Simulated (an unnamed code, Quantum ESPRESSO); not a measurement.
## CdO [001], rock salt: uniaxial strain and lateral response

The c axis is held at a set length while the cell relaxes sideways. How do the lateral strain and the stress follow? The strained cell has c along the load; unstrained it is a = 3.3192 Å, b = 3.3192 Å, c = 4.6941 Å, α = 90.00°, β = 90.00°, γ = 90.00°, with 4 atoms.

Calculated with Quantum ESPRESSO 7.5, PBEsol, GBRV 1.5 ultrasoft potentials, cutoff 680 eV, Fermi–Dirac smearing 0.02 eV, k-mesh 8×8×6, no spin polarisation, no spin-orbit coupling.

Relaxed positions at 0 %:

```
atom       x       y       z
  Cd  0.0000  0.0000  0.0000
  Cd  0.5000  0.5000  0.5000
   O  0.0000  0.0000  0.5000
   O  0.5000  0.5000  0.0000
```

```
ε_c (%)   a (Å)   c (Å)  ε_a (%)  σ (GPa, tension positive)
     −3  3.3576  4.5533    1.156                      −4.91
     −1  3.3314  4.6472    0.365                      −1.47
      0  3.3192  4.6941    0.000                      −0.02
      1  3.3084  4.7410   −0.325                       1.34
      2  3.2983  4.7880   −0.631                       2.60
      3  3.2889  4.8349   −0.914                       3.75
```

**Question.** Fit both responses and give the free strain and the stress at −2 %, a row left out above.

Least squares with y = y0 + y1 ε + y2 ε² (ε in %) gives ε_a = 0.005 + (−0.3448) ε + (0.0130) ε² and σ = −0.01 + (1.438) ε + (−0.063) ε² GPa. The linear terms put the ratio of free to applied strain at −0.345 and the Young modulus at 144 GPa.

At −2 % the free strain comes out as 0.746 %. The run itself gives 0.747 %, so the estimate misses by 0.001 %; the fitted rows themselves lie up to 0.005 % off the law.

The stress comes out as −3.14 GPa. The run itself gives −3.11 GPa, so the estimate misses by 0.03 GPa; the fitted rows themselves lie up to 0.04 GPa off the law.

Along a cube axis ν = C12/(C11 + C12) and Y = (C11 − C12)(C11 + 2C12)/(C11 + C12), so C11 = Y(1 − ν)/[(1 + ν)(1 − 2ν)] = 226 GPa and C12 = 119 GPa.

The negative ε² term means that the crystal stiffens in compression and softens in tension.

The same fit over all rows at other levels or in other programs gives the strain ratio = −0.345 with PBEsol (unnamed code).

Wall times in the study that this comes from, which may hold more runs than are used here (cell relaxation, PBEsol, CdO), on shared hosts:

| program | atoms | k-mesh | cutoff | hardware | runs | wall time |
| --- | --- | --- | --- | --- | --- | --- |
| unnamed code | 2 | 10×10×10 | 600 eV | 4 threads of Intel Xeon Platinum 8488C (Sapphire Rapids) | 1 | 1.9 s |
| unnamed code | 4 | 8×8×6 | 600 eV | 4 threads of Intel Xeon Platinum 8488C (Sapphire Rapids) | 7 | 3.5 to 6.2 s each |

[Logs are printed without paths, hosts, clocks, repeated set-up lines and the standing remarks that a program may print on its own settings, such as how far it seeks lower states.]
